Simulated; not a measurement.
# free-standing square Fe monolayer, spacing 2.671 A: which magnetic order is lowest

Wanted: the moments of free-standing square Fe monolayer, spacing 2.671 A and the energy of each order that was tried.

Main program and level: unnamed code; LDA; plane-wave spin-polarised DFT, collinear, PAW, self-consistent single point; PAW set soft_1.

### Step 1. Starting point

The cell holds 1 atom: 1 Fe. Its edges and angles: a = 2.671 Å, b = 2.671 Å, c = 14.000 Å, α = 90.0°, β = 90.0°, γ = 90.0°. model lattice. Vacuum lies along c.

As a file:

```cif
data_structure
_symmetry_space_group_name_H-M 'P 1'
_symmetry_Int_Tables_number 1
_cell_length_a 2.6710
_cell_length_b 2.6710
_cell_length_c 14.0000
_cell_angle_alpha 90.000
_cell_angle_beta 90.000
_cell_angle_gamma 90.000
_cell_volume 99.88
loop_
_atom_site_label
_atom_site_type_symbol
_atom_site_fract_x
_atom_site_fract_y
_atom_site_fract_z
_atom_site_occupancy
Fe1 Fe 0.00000 0.00000 0.50000 1
```

### Step 2. Run 1 (ferro +)

The first start has every moment pointing the same way.

File input.yaml:

```yaml
crystal:
  lattice:
    - [2.671, 0.0, 0.0]
    - [0.0, 2.671, 0.0]
    - [0.0, 0.0, 14.0]
  atoms:
    - { symbol: Fe, position: [0.0, 0.0, 0.5], spin: 2.8 }
magnetization:
  spin_polarized: true
kpoints:
  mp_grid: { grid: [16, 16, 1] }
hamiltonian:
  xc: lda
  pseudopotentials: { kind: paw, paw: { folder: soft_1 }, xc_functional: pbe }
scf:
  occupations: { method: fermi_dirac, width: 0.05 }
  lower_state_search: "off"
checkpoint:
  write: ground.run
  compress: false
  write_wavefunctions: false
  write_every: 100000
output:
  write_density: true
  write_potential: true
  elf: true
  volumetric_format: npy
```

Launch:

```sh
dft run input.yaml --threads 4 --pin off --max-ram 8192MiB --backend cpu --events-out ev --progress --plain --runs-dir out
```

Numbers of over 12 decimals in the logs are rounded to 6 here.

The program printed:

```text
Engine: dft, aarch64-unknown-linux-gnu
Pseudopotentials: kind: paw
Pseudopotential: Fe, paw, valence charge 16, recommended cutoff 420 eV (normal), soft_1/Fe.paw
Functional definition: SPW92
  exchange = slater_x
  correlation = pw_c
Crystal: 1 atoms, lattice volume = 99.879 Å³
Basis set: ecut = 420 eV, 1947 PW (Γ)
Bands: 14, of which v1, the nominal top of the filled ones, is band 8 counted from 1 (7 counted from 0)
Symmetry: 16 space group operations
Space group: P4/mmm (ITA 123), of the structure as read, at distance tolerance 4.6e-5 Å
Magnetic group: BNS 123.339 (UNI 999), of the structure as read, at distance tolerance 4.6e-5 Å
k-points: 45 of 256
Non-local potential: Fe, projectors of the file, l = 0: 3, l = 1: 2, l = 2: 3, l = 3: 1
PAW form: soft (Blöchl's): semilocal exchange-correlation on the pseudo side does not see the compensation charge
PAW frozen core: Fe, regenerated for the run's functional, and the local potential with it (the file was generated under x = pbe(κ = 0.804, μ = 0.219515), c = pbe(β = 0.066725))
PAW one-centre angular grid: Fe, 590 points (default); XC on 64 Gauss nodes
Initial density: superposition of atomic densities (neutral atoms: chi_scale 0, normalization atom)
Starting moments: Σ|m| = 2.8 μB on 1 of 1 site
Initial wavefunctions: pseudopotential atomic-orbital guess
Functional: x = slater, c = lda
SCF iter   1: F=—  HF=-4417.244683 eV  |F-HF|=—  |Δ(HF+E_count)|=         —  Δρ=2.85e-2 (↑2.85e-2 ↓2.22e-2)  dr2=2.23e0  dr2_m=1.79e-1  M=2.981 μB ∫|m|=2.987 μB  β_m=1.00  ethr=3.10e-3  ⟨swp⟩=5.8  Hψ=7095  notcnv=0
preconditioner: auto → LDOS  [metal: Δε(μ)=0.002 eV  Ē_g=7.680 eV  σ=0.050 eV  W_gap=0.01  n_scr=8 (ndim 8)  ℏωp=10.5 eV  f_vac=0.681  D(μ)=2.49/eV (n_scr^D=8)]
spin=Collinear: LDOS preconditioning applied to the charge; magnetization (m = ρ↑ − ρ↓) channel mixes plain (no charge-response kernel on spin).
SCF iter   2: F=—  HF=-4416.990774 eV  |F-HF|=—  |Δ(HF+E_count)|=   2.54e-1  Δρ=1.51e-2 (↑1.51e-2 ↓6.48e-3)  dr2=7.05e-1  dr2_m=3.76e-2  M=3.072 μB ∫|m|=3.096 μB  β_m=1.00  ethr=3.10e-3  ⟨swp⟩=2.4  Hψ=2834  notcnv=0  defer=38
SCF iter   3: F=—  HF=-4416.840972 eV  |F-HF|=—  |Δ(HF+E_count)|=   1.50e-1  Δρ=5.38e-3 (↑5.38e-3 ↓4.83e-3)  dr2=1.20e-1  dr2_m=1.09e-2  M=3.103 μB ∫|m|=3.132 μB  β_m=1.00  ethr=3.10e-3  ⟨swp⟩=2.4  Hψ=1772  notcnv=0  defer=38
SCF iter   4: F=—  HF=-4416.843522 eV  |F-HF|=—  |Δ(HF+E_count)|=   2.55e-3  Δρ=3.89e-3 (↑3.10e-3 ↓3.89e-3)  dr2=2.33e-2  dr2_m=3.24e-3  M=3.126 μB ∫|m|=3.160 μB  β_m=1.00  ethr=7.52e-4  ⟨swp⟩=2.4  Hψ=2083  notcnv=0  defer=41
SCF iter   5: F=—  HF=-4416.858239 eV  |F-HF|=—  |Δ(HF+E_count)|=   1.47e-2  Δρ=2.13e-3 (↑1.78e-3 ↓2.13e-3)  dr2=3.30e-3  dr2_m=1.88e-3  M=3.145 μB ∫|m|=3.182 μB  β_m=1.00  ethr=1.46e-4  ⟨swp⟩=2.9  Hψ=2302  notcnv=0  defer=41
SCF iter   6: F=—  HF=-4416.868421 eV  |F-HF|=—  |Δ(HF+E_count)|=   1.02e-2  Δρ=9.25e-4 (↑9.25e-4 ↓7.54e-4)  dr2=5.54e-4  dr2_m=3.23e-4  M=3.153 μB ∫|m|=3.192 μB  β_m=0.30  ethr=2.06e-5  ⟨swp⟩=2.1  Hψ=1784  notcnv=0  defer=37
Mixer restart at iter 6: flushing history
spin-set hold released at iteration 6 (site moments contracting): the magnetisation degrees of freedom join the quasi-Newton model from the next iteration; the mixer history was flushed
SCF iter   7: F=—  HF=-4416.876644 eV  |F-HF|=—  |Δ(HF+E_count)|=   8.22e-3  Δρ=7.30e-4 (↑7.25e-4 ↓7.30e-4)  dr2=3.08e-4  dr2_m=3.47e-4  M=3.155 μB ∫|m|=3.195 μB  β_m=0.65  ethr=3.46e-6  ⟨swp⟩=2.2  Hψ=1807  notcnv=0  defer=37
SCF iter   8: F=—  HF=-4416.885029 eV  |F-HF|=—  |Δ(HF+E_count)|=   8.39e-3  Δρ=3.57e-4 (↑2.80e-4 ↓3.57e-4)  dr2=2.24e-5  dr2_m=8.72e-5  M=3.162 μB ∫|m|=3.204 μB  β_m=0.79  ethr=1.92e-6  ⟨swp⟩=2.1  Hψ=2406  notcnv=0  defer=35
SCF iter   9: F=—  HF=-4416.885075 eV  |F-HF|=—  |Δ(HF+E_count)|=   4.51e-5  Δρ=1.05e-4 (↑3.34e-5 ↓1.05e-4)  dr2=8.20e-6  dr2_m=2.71e-6  M=3.161 μB ∫|m|=3.204 μB  β_m=0.76  ethr=1.40e-7  ⟨swp⟩=2.2  Hψ=2066  notcnv=0  defer=35
[...]
SCF iter  13: F=—  HF=-4416.885076 eV  |F-HF|=—  |Δ(HF+E_count)|=   1.37e-8  Δρ=1.23e-5 (↑8.94e-6 ↓1.23e-5)  dr2=2.95e-7  dr2_m=5.91e-9  M=3.161 μB ∫|m|=3.204 μB  β_m=0.65  ethr=6.25e-10  ⟨swp⟩=2.0  Hψ=1980  notcnv=0
iter 14 did not close the SCF: its close was put off for the readings that it lacked (scf_convergence_deferred on its scf_iter line)
SCF iter  14: F=-4416.885076 eV  HF=-4416.885076 eV  |F-HF|=1.48e-9  |Δ(HF+E_count)|=   3.05e-8  Δρ=6.35e-7 (↑6.35e-7 ↓5.90e-7)  dr2=2.36e-9  dr2_m=4.72e-11  M=3.161 μB ∫|m|=3.204 μB  β_m=0.83  ethr=6.25e-10  ⟨swp⟩=2.5  Hψ=4620  notcnv=0
iter 15 did not close the SCF: its close was put off for the readings that it lacked (scf_convergence_deferred on its scf_iter line)
SCF iter  15: F=-4416.885076 eV  HF=-4416.885076 eV  |F-HF|=1.82e-12  |Δ(HF+E_count)|=  8.19e-11  Δρ=1.27e-7 (↑1.02e-7 ↓1.27e-7)  dr2=6.81e-12  dr2_m=5.66e-12  M=3.161 μB ∫|m|=3.204 μB  β_m=0.77  ethr=1.47e-11  ⟨swp⟩=1.2  Hψ=3361  notcnv=0
iter 16 did not close the SCF: its close was put off for the readings that it lacked (scf_convergence_deferred on its scf_iter line)
SCF iter  16: F=-4416.885076 eV  HF=-4416.885076 eV  |F-HF|=5.46e-12  |Δ(HF+E_count)|=  9.09e-13  Δρ=4.02e-8 (↑4.02e-8 ↓3.24e-8)  dr2=4.37e-13  dr2_m=6.40e-13  M=3.161 μB ∫|m|=3.204 μB  β_m=0.88  ethr=1.00e-12  ⟨swp⟩=1.0  Hψ=2841  notcnv=0
iter 17 did not close the SCF: its close was put off for the readings that it lacked (scf_convergence_deferred on its scf_iter line)
SCF iter  17: F=-4416.885076 eV  HF=-4416.885076 eV  |F-HF|=9.09e-12  |Δ(HF+E_count)|=  4.55e-12  Δρ=1.66e-8 (↑4.44e-9 ↓1.66e-8)  dr2=1.43e-13  dr2_m=4.71e-14  M=3.161 μB ∫|m|=3.204 μB  β_m=0.81  ethr=1.00e-12  ⟨swp⟩=1.0  Hψ=2841  notcnv=0
SCF iter  18: F=-4416.885076 eV  HF=-4416.885076 eV  |F-HF|=2.73e-12  |Δ(HF+E_count)|=    0.00e0  Δρ=4.40e-9 (↑1.97e-9 ↓4.40e-9)  dr2=2.27e-14  dr2_m=1.81e-15  M=3.161 μB ∫|m|=3.204 μB  ethr=1.00e-12  ⟨swp⟩=1.0  Hψ=2841  notcnv=0
SCF 1 converged in 18 iterations: F = -4416.885076 eV  dr2 = 2.27e-14
  greatest PAW one-centre occupation: 1.002 electrons in one spin orbital (limit 2), on the Fe atom at site 0 (counted from 0), in its partial waves of l = 1
WARN: The output density's exchange-correlation potential varies sharply where the density is thin. Do not read a vacuum level from v_tot or v_xc, or from such a field of the output density. On a cell that repeats whose density bears no net charge and no dipole along the vacuum's axis use v_es (v_loc + v_h of the components); under efield.dipole_correction with no amplitude use v_es + v_field, which holds any externa [...]
SCF converged after 18 iterations
Magnetization: 3.1612 μB (9.5806 up, 6.4194 down)
Absolute magnetization: 3.2038 μB (∫|ρ↑−ρ↓|, with the PAW one-centre terms)
Spin contamination: 0.0463 ħ² per cell (⟨S²⟩ above its minimum at these occupations)
Per-site moments (μB) at R_I (Å): [(3.065904, 1.1017875)]
Free energy (F): -4416.885076 eV
Harris-Foulkes:  -4416.885076 eV  (|F-HF|=2.73e-12)
Internal energy: -4416.862783 eV  (E = F + TS)
E sigma→0 (E₀):  -4416.873930 eV
Entropy (-TS):   -0.022292 eV (-22.292 meV/atom)
Fermi energy:    -1.699309 eV
--- Per-component energies (eV) ---
  E_band       = -530.776098
  E_kinetic    = 323.619215
  E_local      = -8727.730032  (includes V_loc(G=0)·N_el)
  E_nonlocal   = 300.969271
  E_hartree    = 4019.631223
  E_xc         = -104.317629
  E_vxc        = -134.571105  (∫ρ·V_xc dr)
  E_paw        = -1325.669329  (= ΣΔE_a)
  E_vpaw       = -332.324989  (= ΣTr[D̂ρ^β])
  E_aug_tail   = -0.000891  (compensation charges beyond the density's cutoff)
  E_ewald      = 1096.233852
  E_core_change = 0.401536  (= ΣΔE_core)
  E_smearing   = -0.022292  (= −TS)
  E_closure    = 0.000000  (closes the sum)
  Σ components = -4416.885076   (vs F -4416.885076, Δ=0.00e0)
--- Band table (eV; the first three rows and the last of 90) ---
  k-point 0 ↑: bands = [... 4 lower, -6.7177, -4.9569, -4.4899, -3.4644, -3.4644, -3.0043, -1.3239, 2.2504, ... 2 higher]
  k-point 1 ↑: bands = [... 4 lower, -6.6286, -4.9248, -4.4709, -3.5440, -3.4608, -3.0312, -1.1894, 2.3295, ... 2 higher]
  k-point 2 ↑: bands = [... 4 lower, -6.3713, -4.8244, -4.4152, -3.7392, -3.4504, -3.1070, -0.8254, 2.5669, ... 2 higher]
  k-point 44 ↓: bands = [... 4 lower, -2.9861, -1.7820, -1.7820, -0.7062, 0.4680, 4.0872, 4.0872, 8.0126, ... 2 higher]
```

Elapsed: 3.5 s, on 4 threads of Arm Neoverse V2, shared host; peak memory 0.4 GiB; 12 s of CPU time.

The column dr2 measures how far the density is from self-consistency, as an energy; F and HF (Harris–Foulkes) agree once it is small.

Site moment by atom:

```
atom  site moment (μB)
 Fe1              3.07
```

The run ends ferromagnetic, with moments up to 3.07 μB.

Spin density in the ca plane at fractional y = 0.000, with atoms of Fe within 0.2 Å of it.

Ten even steps from '0' (0.0 e/Å³) to '9' (5.4 e/Å³), each cell a mean:
```
0000000000000000001463000000000000000000
0000000000000000000110000000000000000000
0000000000000000000000000000000000000000
0000000000000000000000000000000000000000
0000000000000000000000000000000000000000
0000000000000000000000000000000000000000
0000000000000000000241000000000000000000
0000000000000000002794100000000000000000
```
Columns run along c (14.0 Å), rows up along a (2.7 Å). Atoms in or near the plane, at fractional coordinates: Fe at (0.50, 0.00).

Valence density in the ca plane at fractional y = 0.000, with atoms of Fe within 0.2 Å of it. It is the smooth field of the valence electrons, not physical close to the nuclei.

Ten steps, logarithmic in the rise over the least value, from '0' (0 e/Å³) to '9' (27 e/Å³), each cell a mean:
```
0000000000000000015897300000000000000000
0000000000000000013564200000000000000000
0000000000000000001221100000000000000000
0000000000000000001111000000000000000000
0000000000000000001111000000000000000000
0000000000000000002443100000000000000000
0000000000000000014786200000000000000000
0000000000000000015998410000000000000000
```
Columns run along c (14.0 Å), rows up along a (2.7 Å). Atoms in or near the plane, at fractional coordinates: Fe at (0.50, 0.00).

ELF in the ca plane at fractional y = 0.000, with atoms of Fe within 0.2 Å of it. It is the smooth field of the valence electrons, not physical close to the nuclei.

Ten even steps from '0' (0.00) to '9' (0.88), each cell a mean:
```
0000000000000001113785211000000000000000
0000000000000001112443211100000000000000
0000000000000001222222222100000000000000
0000000000000011333333332100000000000000
0000000000000011232222332100000000000000
0000000000000001222332221100000000000000
0000000000000001113564211000000000000000
0000000000000000114896211000000000000000
```
Columns run along c (14.0 Å), rows up along a (2.7 Å). Atoms in or near the plane, at fractional coordinates: Fe at (0.50, 0.00).

### Step 3. Run 2 (antiferro q=(1/2,1/2,0) +−)

Wavevectors q are in fractions of the reciprocal vectors of the first cell as typed.

Opposed moments come next; the k mesh has the same density, so that energies compare.

The cell is doubled to 2 atoms to hold this order.

input.yaml, the sections that differ from step 2:

```yaml
crystal:
  lattice:
    - [5.342, 0.0, 0.0]
    - [2.671, 2.671, 0.0]
    - [0.0, 0.0, 14.0]
  atoms:
    - { symbol: Fe, position: [0.0, 0.0, 0.5], spin: 2.8 }
    - { symbol: Fe, position: [0.5, 0.0, 0.5], spin: -2.8 }
kpoints:
  mp_grid: { grid: [8, 16, 1] }
# magnetization, hamiltonian, scf, checkpoint: as in step 2
# output: removed
```

The program printed:

```text
[...]
Crystal: 2 atoms, lattice volume = 199.759 Å³
Basis set: ecut = 420 eV, 3887 PW (Γ)
Bands: 23, of which v1, the nominal top of the filled ones, is band 16 counted from 1 (15 counted from 0)
[... 1 set-up line as in the run before ...]
[...]
k-points: 25 of 128
[...]
Starting moments: Σ|m| = 5.6 μB on 2 of 2 sites
Starting magnetic order: antiferromagnet; a translation exchanges its spin sublattices: spin-degenerate at every k-point
[...]
SCF iter   1: F=—  HF=-8833.672679 eV  |F-HF|=—  |Δ(HF+E_count)|=         —  Δρ=2.68e-2 (↑2.68e-2 ↓2.68e-2)  dr2=4.30e0  dr2_m=4.43e-1  M=0.000 μB ∫|m|=5.840 μB  β_m=1.00  ethr=3.10e-3  ⟨swp⟩=7.5  Hψ=2977  notcnv=0
[...]
SCF iter  20: F=-8833.078994 eV  HF=-8833.078994 eV  |F-HF|=1.82e-11  |Δ(HF+E_count)|=  6.29e-10  Δρ=5.48e-8 (↑5.48e-8 ↓5.48e-8)  dr2=4.44e-12  dr2_m=3.23e-12  M=0.000 μB ∫|m|=6.361 μB  ethr=1.44e-12  ⟨swp⟩=1.0  Hψ=1418  notcnv=0
SCF 1 converged in 20 iterations: F = -8833.078994 eV  dr2 = 4.44e-12
[...]
SCF converged after 20 iterations
an eigenvalue changed by more than its tolerance at an iteration that met the thresholds in force, so the SCF went on 1 time: the last check found none over its tolerance
Magnetization: 0.0000 μB (16.0000 up, 16.0000 down)
Absolute magnetization: 6.3610 μB (∫|ρ↑−ρ↓|, with the PAW one-centre terms)
[...]
Per-site moments (μB) at R_I (Å): [(2.955711, 1.1017875), (-2.955711, 1.1017875)]
Free energy (F): -8833.078994 eV
[...]
Internal energy: -8833.001150 eV  (E = F + TS)
E sigma→0 (E₀):  -8833.040072 eV
Entropy (-TS):   -0.077844 eV (-38.922 meV/atom)
Fermi energy:    -1.718054 eV
[...]
```

Run time: 5.8 s. Hardware: 4 threads; peak memory 0.52 GiB; 19 s of CPU time.

Site moment by atom:

```
atom  site moment (μB)
 Fe1              2.96
 Fe2             -2.96
```

The run ends antiferromagnetic, with moments up to 2.96 μB, 346 meV an atom above the first run in free energy.

### Step 4. Start 3: antiferro q=(0,1/2,0) +−

A self-consistent run from these starting moments shows which magnetic state they lead to.

The cell is doubled to 2 atoms to hold this order.

This run holds the same structure in another cell (a 5.342 → 2.671 Å, b 3.777 → 5.342 Å, γ 45.0 → 90.0°).

input.yaml, the sections that differ from step 3:

```yaml
crystal:
  lattice:
    - [2.671, 0.0, 0.0]
    - [0.0, 5.342, 0.0]
    - [0.0, 0.0, 14.0]
  atoms:
    - { symbol: Fe, position: [0.0, 0.0, 0.5], spin: 2.8 }
    - { symbol: Fe, position: [0.0, 0.5, 0.5], spin: -2.8 }
kpoints:
  mp_grid: { grid: [16, 8, 1] }
# magnetization, hamiltonian, scf, checkpoint: as in step 3
```

The program printed:

```text
[...]
Crystal: 2 atoms, lattice volume = 199.759 Å³
Basis set: ecut = 420 eV, 3903 PW (Γ)
Bands: 23, of which v1, the nominal top of the filled ones, is band 16 counted from 1 (15 counted from 0)
Symmetry: 8 space group operations
[...]
k-points: 45 of 128
[...]
Starting moments: Σ|m| = 5.6 μB on 2 of 2 sites
[...]
Magnetization: 0.0000 μB (16.0000 up, 16.0000 down)
Absolute magnetization: 6.3449 μB (∫|ρ↑−ρ↓|, with the PAW one-centre terms)
[...]
Per-site moments (μB) at R_I (Å): [(2.973324, 1.1017875), (-2.973324, 1.1017875)]
Free energy (F): -8833.377169 eV
[...]
Internal energy: -8833.310639 eV  (E = F + TS)
E sigma→0 (E₀):  -8833.343904 eV
Entropy (-TS):   -0.066530 eV (-33.265 meV/atom)
Fermi energy:    -1.647472 eV
[...]
[key lines of the parts left out:]
SCF converged after 18 iterations
```

Wall time 6.6 s (4 threads); peak memory 0.57 GiB; 23 s of CPU time.

Site moment by atom:

```
atom  site moment (μB)
 Fe1              2.97
 Fe2             -2.97
```

The run ends antiferromagnetic, with moments up to 2.97 μB, 196 meV an atom above the first run in free energy.

### Step 5. Ranking

Lowest of the starts tried; no proof of the ground state. Ranking, by row:

```
               typed order        final state  order kept  energy over the lowest (meV an atom)  energy (meV a magnetic atom)  largest moment (μB)  net moment (μB a cell)  atoms
                   ferro +      ferromagnetic         yes                                     0                             0                3.066                   3.161      1
  antiferro q=(0,1/2,0) +-  antiferromagnetic         yes                                 196.5                         196.5                2.973                       0      2
antiferro q=(1/2,1/2,0) +-  antiferromagnetic         yes                                 345.6                         345.6                2.956                       0      2
```

### Step 6. Check by the couplings

Couplings from a run on the lowest state (constrained moments), the nearest shells, then any above a tenth of the largest J:

```
 pair  distance (Å)  mean J (meV)  range within the shell (meV)
Fe–Fe          2.67          37.8                             0
Fe–Fe          3.78          4.10                             0
```

With E = −Σ J e·e over ordered pairs, summed pair by pair out to 5.34 Å, the orders cost (meV a magnetic atom):

```
               typed order  self-consistent  from the couplings
                   ferro +              0.0                 0.0
  antiferro q=(0,1/2,0) +-            196.5               184.1
antiferro q=(1/2,1/2,0) +-            345.6               302.5
```

### Step 7. What came out

| Item | Value |
| --- | --- |
| lowest state found | ferromagnetic (typed ferro +) |
| largest site moment in that state | 3.07 μB |
| net moment a cell in that state | 3.16 μB |
| next state | antiferromagnetic, 196 meV a magnetic atom higher |

**Reading.** Of the runs that finished, the ferromagnetic state from the start «ferro +» lies lowest, with moments up to 3.07 μB, 196 meV a magnetic atom below the next, an antiferromagnetic state. The moments on Fe change by no more than 4 % between the orders, so they keep their size. The couplings rank the orders as the self-consistent runs do; the largest miss is 43.1 meV, on an order at 346 meV.

Caveats: Only free energies at a smearing of 0.05 eV are compared; with states at the Fermi level the differences shift at zero width. Only 3 distinct collinear end states were compared; further patterns, canted and longer-period orders are not in the ranking. The program's own search for lower states was off in the run that this rests on.

[Logs and program files are shortened in this print: banners, set-up blocks, solver, clock and traceback lines can be left out without a mark of their own.]

[Logs are printed without paths, hosts, clocks, repeated set-up lines and the standing remarks that a program may print on its own settings, such as how far it seeks lower states.]

[Hosts, paths, dates, database ids (printed as entryN), source tags and the programs' standing remarks are cut or masked in the printed files.]

[Where a cell is said to come from a database of computed structures, the database is the Materials Project.]
